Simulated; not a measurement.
Planning a run of the program on SnI2 (1T monolayer). The input:

```yaml
crystal:
  lattice:
    - [4.5754504877, 0.0, 0.0]
    - [-2.2877252439, 3.9624563561, 0.0]
    - [0.0, 0.0, 30.5097945232]
  atoms:
    - { symbol: Sn, position: [0.0, 0.0, 0.2949872374] }
    - { symbol: I, position: [0.3333333333, 0.6666666667, 0.3554831171] }
    - { symbol: I, position: [0.6666666667, 0.3333333333, 0.2344913577] }
  periodic: [true, true, false]
kpoints:
  mp_grid: { grid: [6, 6, 1] }
  band_path:
    path:
      - [0.0, 0.0, 0.0]
      - [0.5, 0.0, 0.0]
      - [0.3333333333, 0.3333333333, 0.0]
      - [0.1333333333, 0.1333333333, 0.0]
      - [0.05, 0.0, 0.0]
    npoints: 1
hamiltonian:
  xc: r2scan
scf:
  occupations: { method: fixed }
  n_extra_bands: 10
magnetization:
  noncollinear: true
  spin_orbit: true
output:
  eigenvalues: true
  forces: true
  stress: true
  write_density: true
  write_potential: true
  elf: true
  volumetric_format: npy
```

```sh
dft run input.yaml --threads 3 --pin off --max-ram 92160MiB --backend cuda --events-out ev --progress --plain --runs-dir out --devices 1 --max-vram 13GiB  # rebuilt from the run's record
```

Estimate wall time and host memory on 1 × NVIDIA H100 80GB HBM3 (shared by 6 runs) with 3 threads of AMD EPYC 7R13 (Zen 3), shared host.

It took 16 s; on shared hardware allow 8.1 s to 32 s. Peak host memory was 2.2 GiB. The sizes that set the cost: 14109 plane waves a state, 7 irreducible k points and 7 SCF cycles.

[Paths, hosts, dates, memory and timing lines, banners, echoed tables and standing remarks are left out of the program output.]

[Logs are printed without paths, hosts, clocks, repeated set-up lines and the standing remarks that a program may print on its own settings, such as how far it seeks lower states.]

[Runs of the session that timed out or met a known fault of the program may be left out.]

[Cells called generated may have been cut or substituted from an entry of the Crystallography Open Database or the Materials Project.]

[Hosts, paths, dates, database ids (printed as entryN), source tags and the programs' standing remarks are cut or masked in the printed files.]
